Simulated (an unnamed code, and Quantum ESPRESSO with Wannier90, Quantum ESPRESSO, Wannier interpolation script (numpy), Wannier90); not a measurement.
# Do two codes agree on the Hall response of 2H RuCl2 monolayer?

The same cell of 2H RuCl2 monolayer goes through two programs. Which numbers are robust?

Method: PBE with U = 2 eV on Ru, plane waves, spinors with spin–orbit coupling; Wannier interpolation on the unnamed code's states, and Quantum ESPRESSO with Wannier90.

This is a report of a sequence of runs, with most program output left out.

## 1. The starting structure

The cell holds 3 atoms: 1 Ru and 2 Cl. Its edges and angles: a = 3.160 Å, b = 3.160 Å, c = 16.210 Å, α = 90.0°, β = 90.0°, γ = 120.0°. own sheet built from covalent radii, 13 A of vacuum; start for a relaxation. Vacuum lies along c.

As a file:

```cif
data_structure
_symmetry_space_group_name_H-M 'P 1'
_symmetry_Int_Tables_number 1
_cell_length_a 3.1595
_cell_length_b 3.1595
_cell_length_c 16.2100
_cell_angle_alpha 90.000
_cell_angle_beta 90.000
_cell_angle_gamma 120.000
_cell_volume 140.14
loop_
_atom_site_label
_atom_site_type_symbol
_atom_site_fract_x
_atom_site_fract_y
_atom_site_fract_z
_atom_site_occupancy
Ru1 Ru 0.00000 0.00000 0.50000 1
Cl2 Cl 0.33333 0.66667 0.59908 1
Cl3 Cl 0.33333 0.66667 0.40092 1
```

 

## 2. Coarse relaxation

The built sheet is only a guess, so atoms and in-plane cell are relaxed first, cheaply: no spin–orbit coupling and a coarse mesh. The height of the cell is held.

Input file input.yaml:

```yaml
crystal:
  lattice:
    - [3.15952, 0.0, 0.0]
    - [-1.57976, 2.736225, 0.0]
    - [0.0, 0.0, 16.21]
  atoms:
    - { symbol: Ru, position: [0.0, 0.0, 0.5], spin: 2.0 }
    - { symbol: Cl, position: [0.33333333, 0.66666667, 0.5990763] }
    - { symbol: Cl, position: [0.33333333, 0.66666667, 0.4009237] }
magnetization:
  spin_polarized: true
kpoints:
  mp_grid: { grid: [6, 6, 1] }
scf:
  occupations: { method: fermi_dirac, width: 0.05 }
  max_iter: 100
hamiltonian:
  xc: pbe
  hubbard: { sites: [{ species: Ru, l: d, u_eff: 2.0 }] }
relax:
  adjacent_minimum: "off"
  f_tol: 0.05
  max_steps: 40
  cell: { fix: [c, alpha, beta] }
```

Command:

```sh
$ dft run input.yaml --threads 4 --pin off --max-ram 10240MiB --backend cpu --events-out ev --progress --plain --runs-dir out
```

Wall time 11 s (4 threads of Arm Neoverse V1, shared host); peak memory 0.46 GiB.

Relaxation path:

| step | energy less that of the first step (eV) | largest force component (eV/Å) | pressure (GPa) | volume (Å³) |
| --- | --- | --- | --- | --- |
| 1 | 0.0000 | 2.0804 | 8.42 | 140.14 |
| 2 | -0.6637 | 0.2836 | 2.10 | 154.47 |
| 3 | -0.7806 | 0.2305 | 0.85 | 168.80 |
| 4 | -0.8030 | 0.0653 | -0.21 | 178.03 |
| 5 | -0.8041 | 0.0057 | 0.01 | 176.56 |
| 6* | -0.8163 | 0.0064 | 0.15 | 176.56 |
| 7 | -0.8178 | 0.0160 | 0.04 | 178.96 |
| 8* | -0.8179 | 0.0160 | 0.04 | 178.96 |

Relaxation steps marked * repeat the geometry before them on a plane-wave basis chosen anew for their cell, so energy and pressure can jump there.

Forces are held to the 12 operations that the run works with; a distortion that breaks them can't arise in this run.

| cell as run | before | after | change |
| --- | --- | --- | --- |
| a (Å) | 3.160 | 3.570 | +13.0 % |
| b (Å) | 3.160 | 3.570 | +13.0 % |

The atoms that moved most (Å, along periodic axes as changes of fractional coordinates times the final cell, across vacuum about the mean position):

| atom | dx | dy | dz | length |
| --- | --- | --- | --- | --- |
| Cl2 | 0.000 | 0.000 | 0.010 | 0.010 |
| Cl3 | 0.000 | 0.000 | -0.010 | 0.010 |

Final coordinates:

```
Ru Cl
1.0
     3.57044    0.00000    0.00000
    -1.78522    3.09210    0.00000
     0.00000    0.00000   16.21000
Ru Cl
1 2
Direct
  0.00000 0.00000 0.50000
  0.33333 0.66667 0.59970
  0.33333 0.66667 0.40030
```

## 3. Relaxation

A finer mesh and a tighter force limit carry the relaxation on; a new start also renews the basis for the changed cell.

input.yaml, the sections that differ from step 2:

```yaml
crystal:
  lattice:
    - [3.5704442185, 0.0, 0.0]
    - [-1.7852221093, 3.092095396, 0.0]
    - [0.0, 0.0, 16.21]
  atoms:
    - { symbol: Ru, position: [0.0, 0.0, 0.5], spin: 2.0 }
    - { symbol: Cl, position: [0.3333333333, 0.6666666667, 0.599699195] }
    - { symbol: Cl, position: [0.3333333333, 0.6666666667, 0.400300805] }
kpoints:
  mp_grid: { grid: [8, 8, 1] }
relax:
  adjacent_minimum: "off"
  f_tol: 0.01
  max_steps: 60
  cell: { fix: [c, alpha, beta] }
# magnetization, scf, hamiltonian: as in step 2
```

Wall time 9.8 s (4 threads); peak memory 0.47 GiB.

Little changed from the start: no atom moved by 0.005 Å and no cell edge by 0.1 %.

The relaxations use PAW potentials, the runs below norm-conserving ones.

## 4. SCF on spinors, the unnamed code

Anomalous and spin Hall currents need spin–orbit coupling here, so the states are spinors from the start. The run fixes the density and the energy scale for the windows of the Wannier step. With the coupling on, the direction of the moments lowers the symmetry and decides which components may be finite. A path through the zone is solved too, as a test for the model.

Starting order: parallel moments, majority spin along (0.00, 0.00, 1.00).

Input file input.yaml:

```yaml
crystal:
  lattice:
    - [3.5677556323, 0.0, 0.0]
    - [-1.7838778162, 3.0897670121, 0.0]
    - [0.0, 0.0, 16.21]
  atoms:
    - { symbol: Ru, position: [0.0, 0.0, 0.5], spin: 2.0, spin_axis: [0.0, 0.0, 1.0] }
    - { symbol: Cl, position: [0.3333333333, 0.6666666667, 0.5998906419] }
    - { symbol: Cl, position: [0.3333333333, 0.6666666667, 0.4001093581] }
kpoints:
  mp_grid: { grid: [7, 7, 1] }
  band_path:
    path:
      - [0.0, 0.0, 0.0]
      - [0.5, 0.0, 0.0]
      - [0.3333333333, 0.3333333333, 0.0]
      - [0.0, 0.0, 0.0]
    npoints: 15
scf:
  occupations: { method: fermi_dirac, width: 0.05 }
  n_extra_bands: 8
  max_iter: 120
hamiltonian:
  xc: pbe
  pseudopotentials: { kind: nc_fr }
  hubbard: { sites: [{ species: Ru, l: d, u_eff: 2.0 }] }
magnetization:
  noncollinear: true
  spin_orbit: true
basis:
  ecutwfc: 910.0
output:
  write_bands: true
  eigenvalues: true
checkpoint:
  write: ck
```

Elapsed: 86 s, on 4 threads; peak memory 2.4 GiB.

Numbers from this step:

* Fermi energy: -1.364 eV
* gap, the smaller of mesh and path: 0.365 eV
* magnetization: 3.931 μB

The run ends ferromagnetic, in the typed pattern.

The cutoff lies under the one recommended for these potentials, to save time; total energies need not be converged at it.

## 5. Topological invariants

The run restarts from the converged density, follows the filled states over planes of the zone, and reads parities where the symmetry of the state allows it.

input.yaml, the sections that differ from step 4:

```yaml
kpoints:
  mp_grid: { grid: [7, 7, 1] }
checkpoint:
  read: ck
output:
  topological_invariants: true
# crystal, scf, hamiltonian, magnetization, basis: as in step 4
```

Run time: 84 s. Hardware: 4 threads; peak memory 2 GiB.

Planes of the zone:

| normal | place | result |
| --- | --- | --- |
| b3 | centre | Chern number 0 |

All planes carry Chern number 0, so the filled bands give no quantised Hall current.

## 6. The Wannier set

Hall sums need up to millions of k-points, far too many to solve directly. Wannier functions carry the Hamiltonian from a coarse mesh to any point. States in the frozen window are kept exactly on the mesh, and the wide outer window gives the s and p orbitals states to project on.

Trial orbitals: Ru 5s, Ru 4d, Cl 3s and Cl 3p (28 spinor functions). The windows are counted from -1.45 eV, midway between the highest filled and the lowest empty state of the run before: outer to 11.1 eV above it, frozen to 3.1 eV.

input.yaml: that of step 5 with these lines changed.

```diff
@@ -26,3 +26,12 @@
   read: ck
+  post_process_only: true
 output:
-  topological_invariants: true
+  wannier:
+    kmesh: [5, 5, 1]
+    projections:
+      - { species: Ru, l: s, shell: 5 }
+      - { species: Ru, l: d, shell: 4 }
+      - { species: Cl, l: s, shell: 3 }
+      - { species: Cl, l: p, shell: 3 }
+    seedname: w
+    disentanglement: { window: [-17.18, 9.61], frozen_window: [-17.18, 1.66] }
```

The job ended after 71 s (4 threads; peak memory 1.8 GiB; 4.6 min of CPU time).

The run warns that some states missed the solver's threshold; the test on the path below shows whether that reached the model.

The run wrote the overlaps, projections and energies for the next step.

## 7. Berry-phase sums

The Berry curvature peaks sharply where spin–orbit coupling splits states near the Fermi energy, so the sum is repeated on finer meshes, and a temperature smooths the occupation step.

A script picks the subspace from the projections, lowers the spread by a short descent, and takes spin and orbital operators from the orthonormalised projections. Pairs of states closer than 0.02 eV are damped in the spin and orbital sums (the key broadening serves the optics alone). Meshes are rounded to multiples of the Wannier mesh, and the results are averaged over the point group, which imposes its zeros and equalities. The tops of the windows are set anew from the energies on the Wannier mesh. The cell holds 16.2 Å along the normal, vacuum included. Logs give S/cm of that cell; tables and results give the sheet's conductance, and components with a current or field along the normal have no meaning. The axis is that of the majority spin, which the programs print as a positive magnetization.

Input file berry.in:

```
seed = w
model = projections
fermi_energy = -1.44936
temperature = 300
threads = 4
moments = 0.000 0.000 2.692  0.000 -0.000 0.279  0.000 0.000 0.279
meshes = 55 55 1  115 115 1  170 170 1
reduce_mesh = true
outer_window = -17.18 9.29
frozen_window = -17.18 1.73
subspace_iterations = 15
spread_steps = 150
start = atomic
broadening = 0.2
plane = -0.5 -0.5 -0.0  1 0 0  0 1 0
plane_points = 61
tight_binding_limit = true
bands_file = bands.tsv
path = 0 0 0  0.5 0 0  0.33333333 0.33333333 0  0 0 0
check_window = 1.68
```

Command:

```sh
$ python berry.py berry.in
```

The job ended after 11 s (4 threads; peak memory 0.13 GiB).

The model follows the run's bands within 1.68 eV of the Fermi energy to 4.4 meV r.m.s. and 24 meV at worst, inside the 50 and 400 meV that were set as limits.

On the meshes from coarse to fine the Hall conductance at 300 K reads 0.000, -0.001 and -0.001 e²/h. The value is small.

On the meshes from coarse to fine the spin Hall component z:xy at 300 K reads -0.014, -0.015 and -0.015 (hbar/e) e²/h. The value is small.

T = 300 K, mesh [170, 170, 1]. Anomalous Hall conductivity, xy against shift of the Fermi energy, zero at the neutral filling:

| shift of the Fermi energy (eV) | anomalous Hall conductivity, xy (e²/h) |
| --- | --- |
| -1.50 | -0.202 |
| -1.40 | -0.027 |
| -1.35 | 0.033 |
| -1.25 | 0.003 |
| -1.20 | -0.152 |
| -1.10 | -0.919 |
| -1.00 | -2.02 |
| -0.95 | -2.38 |
| -0.85 | -2.41 |
| -0.75 | -2.52 |
| -0.70 | -1.97 |
| -0.60 | -0.782 |
| -0.55 | -0.453 |
| -0.45 | -0.727 |
| -0.35 | -0.85 |
| -0.30 | -0.413 |
| -0.20 | -0.056 |
| -0.10 | -0.003 |
| -0.05 | -0.002 |
| 0.00 | -0.001 |
| 0.05 | -0.002 |
| 0.10 | -0.003 |
| 0.20 | -0.052 |
| 0.30 | -0.169 |
| 0.35 | -0.203 |
| 0.45 | -0.186 |
| 0.55 | -0.134 |
| 0.60 | -0.114 |
| 0.70 | -0.082 |
| 0.75 | -0.068 |
| 0.85 | -0.05 |
| 0.95 | -0.099 |
| 1.00 | -0.262 |
| 1.10 | -0.873 |
| 1.20 | -0.931 |
| 1.25 | -0.716 |
| 1.35 | -0.111 |
| 1.40 | 0.008 |
| 1.50 | 0.066 |

T = 300 K, mesh [170, 170, 1]. Spin Hall conductivity, z:xy against shift of the Fermi energy, zero at the neutral filling:

| shift of the Fermi energy (eV) | spin Hall conductivity, z:xy ((hbar/e) e²/h) |
| --- | --- |
| -1.50 | 0.081 |
| -1.40 | 0.003 |
| -1.30 | -0.033 |
| -1.20 | 0.039 |
| -1.10 | 0.347 |
| -1.00 | 0.755 |
| -0.90 | 0.761 |
| -0.80 | 0.478 |
| -0.65 | 0.016 |
| -0.55 | -0.197 |
| -0.45 | 0.12 |
| -0.35 | 0.304 |
| -0.25 | -0.021 |
| -0.15 | -0.02 |
| -0.05 | -0.015 |
| 0.00 | -0.015 |
| 0.05 | -0.015 |
| 0.15 | -0.02 |
| 0.25 | -0.065 |
| 0.35 | -0.105 |
| 0.45 | -0.095 |
| 0.55 | -0.069 |
| 0.65 | -0.051 |
| 0.80 | -0.033 |
| 0.90 | -0.034 |
| 1.00 | -0.137 |
| 1.10 | -0.435 |
| 1.20 | -0.467 |
| 1.30 | -0.201 |
| 1.40 | -0.019 |
| 1.50 | 0.006 |

## 8. Self-consistent run, Quantum ESPRESSO

The second program starts from the same cell and the same pattern of moments (typed as fractions of the valence charge, somewhat larger).

Starting order: parallel moments, majority spin along (0.00, 0.00, 1.00).

Input file scf.in:

```
&control
  calculation = 'scf', prefix = 'w', outdir = './tmp', pseudo_dir = './pseudo'
/
&system
  ibrav = 0, nat = 3, ntyp = 2
  ecutwfc = 71
  occupations = 'smearing', smearing = 'fd', degauss = 0.003675
  nbnd = 39
  noncolin = .true., lspinorb = .true.
  starting_magnetization(1) = 0.188, angle1(1) = 0.0000, angle2(1) = 0.0000
/
&electrons
  conv_thr = 1e-09, mixing_beta = 0.4, mixing_mode = 'plain', electron_maxstep = 100
/
CELL_PARAMETERS angstrom
 3.56775563 0.00000000 0.00000000
 -1.78387782 3.08976701 -0.00000000
 0.00000000 0.00000000 16.21000000
ATOMIC_SPECIES
 Ru 1.0 Ru.upf
 Cl 1.0 Cl.upf
ATOMIC_POSITIONS crystal
 Ru -0.00000000 -0.00000000 0.50000000
 Cl 0.33333333 0.66666667 0.59989064
 Cl 0.33333333 0.66666667 0.40010936
K_POINTS automatic
 7 7 1 0 0 0
HUBBARD ortho-atomic
 U Ru-4d 2.0
```

Command:

```sh
$ OMP_NUM_THREADS=1 mpirun -n 4 pw.x -nk 4 -in scf.in > scf.out
```

Read from the output:

```yaml
fermi_energy: -1.368 eV
magnetization: 0, 0, 3.94 μB
absolute_magnetization: 3.95 μB
```

The run ends ferromagnetic, in the typed pattern.

## 9. Non-self-consistent run

This interface needs every point of a uniform mesh, without symmetry, and many empty states for the outer window.

Input file nscf.in:

```
&control
  calculation = 'nscf', prefix = 'w', outdir = './tmp', pseudo_dir = './pseudo', verbosity = 'low'
/
&system
  ibrav = 0, nat = 3, ntyp = 2
  ecutwfc = 71
  occupations = 'smearing', smearing = 'fd', degauss = 0.003675
  nbnd = 102
  noncolin = .true., lspinorb = .true.
  starting_magnetization(1) = 0.188, angle1(1) = 0.0000, angle2(1) = 0.0000
  nosym = .true., noinv = .true.
/
&electrons
  conv_thr = 1e-09, mixing_beta = 0.4, mixing_mode = 'plain', electron_maxstep = 100, diago_full_acc = .true.
/
CELL_PARAMETERS angstrom
 3.56775563 0.00000000 0.00000000
 -1.78387782 3.08976701 -0.00000000
 0.00000000 0.00000000 16.21000000
ATOMIC_SPECIES
 Ru 1.0 Ru.upf
 Cl 1.0 Cl.upf
ATOMIC_POSITIONS crystal
 Ru -0.00000000 -0.00000000 0.50000000
 Cl 0.33333333 0.66666667 0.59989064
 Cl 0.33333333 0.66666667 0.40010936
K_POINTS crystal
25
 0.0000000000 0.0000000000 0.0000000000 0.04000000
 0.0000000000 0.2000000000 0.0000000000 0.04000000
 0.0000000000 0.4000000000 0.0000000000 0.04000000
 ... (the rest of the uniform mesh)
HUBBARD ortho-atomic
 U Ru-4d 2.0
```

Command:

```sh
$ OMP_NUM_THREADS=1 mpirun -n 4 pw.x -nk 4 -in nscf.in > nscf.out
```

(Part 1 of 2 ends here.)

[Logs and program files are shortened in this print: banners, set-up blocks, solver, clock and traceback lines can be left out without a mark of their own.]

[Logs are printed without paths, hosts, clocks, repeated set-up lines and the standing remarks that a program may print on its own settings, such as how far it seeks lower states.]

[Hosts, paths, dates, database ids (printed as entryN), source tags and the programs' standing remarks are cut or masked in the printed files.]

[Where a cell is said to come from a database of computed structures, the database is the Materials Project.]

[Lattice constants of own cells that a recipe calls measured were typed without a cited source.]

[This study's Quantum ESPRESSO runs used version 7.5.]
